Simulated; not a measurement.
PtSSe/PtSSe (1T bilayer), computed twice by G0W0.

The cell holds 6 atoms: 2 Pt, 2 S and 2 Se. Its edges and angles: a = 3.594 Å, b = 3.594 Å, c = 38.100 Å, α = 90.0°, β = 90.0°, γ = 120.0°. Regions: layer 1 (PtSSe), 3 atoms (1 Pt, 1 S and 1 Se); layer 2 (PtSSe), 3 atoms (1 Pt, 1 S and 1 Se). Vacuum lies along c.

```xyz
6
Lattice="3.5939 0.0000 0.0000 -1.7970 3.1124 0.0000 0.0000 0.0000 38.1000" Properties=species:S:1:pos:R:3
Pt    0.0000    0.0000   16.6761
S     0.0000    2.0749   17.8725
Se    1.7970    1.0375   15.3345
Pt    1.7970    1.0375   21.4238
S     0.0000    0.0000   20.2384
Se    0.0000    2.0749   22.7655
```

The structure was relaxed with PBEsol-D3(BJ). The runs that relaxed it are not among those shown. Spin-orbit coupling is left out unless a run names it.

The first (start PBEsol, 6×6×1 mesh, 628 empty bands, screening to 75 eV, PAW set soft_1 files; 8 threads of Arm Neoverse V1, shared host) gave, on its mesh: starting gap 0.77 eV, G0W0 gap 1.37 eV, mean of 1 + 4πα/V (set by the cell height) 4.46, 10 min.

The second gave: starting gap 0.77 eV, G0W0 gap 1.29 eV, mean of 1 + 4πα/V (set by the cell height) 4.56, 97 s.

**Question.** What was changed in the input? Choose among start, files, mesh, bands and cutoff, frequency model or another key.

Changed: empty bands from 628 to 254 and screening cutoff (eV) from 75.0 to 41. The starting gap stayed, which rules out the functional and points to the GW step. Other changes could give like numbers; this is the one that was made.

Limits: not at the basis limit; coarse mesh for a sheet; no spin polarisation; d states lean on the start; no spin-orbit coupling.

[Paths, hosts, dates, memory and timing lines, banners, echoed tables and standing remarks are left out of the program output.]

[Logs are printed without paths, hosts, clocks, repeated set-up lines and the standing remarks that a program may print on its own settings, such as how far it seeks lower states.]

[Runs of the session that timed out or met a known fault of the program may be left out.]

[Cells called generated may have been cut or substituted from an entry of the Crystallography Open Database or the Materials Project.]

[Hosts, paths, dates, database ids (printed as entryN), source tags and the programs' standing remarks are cut or masked in the printed files.]
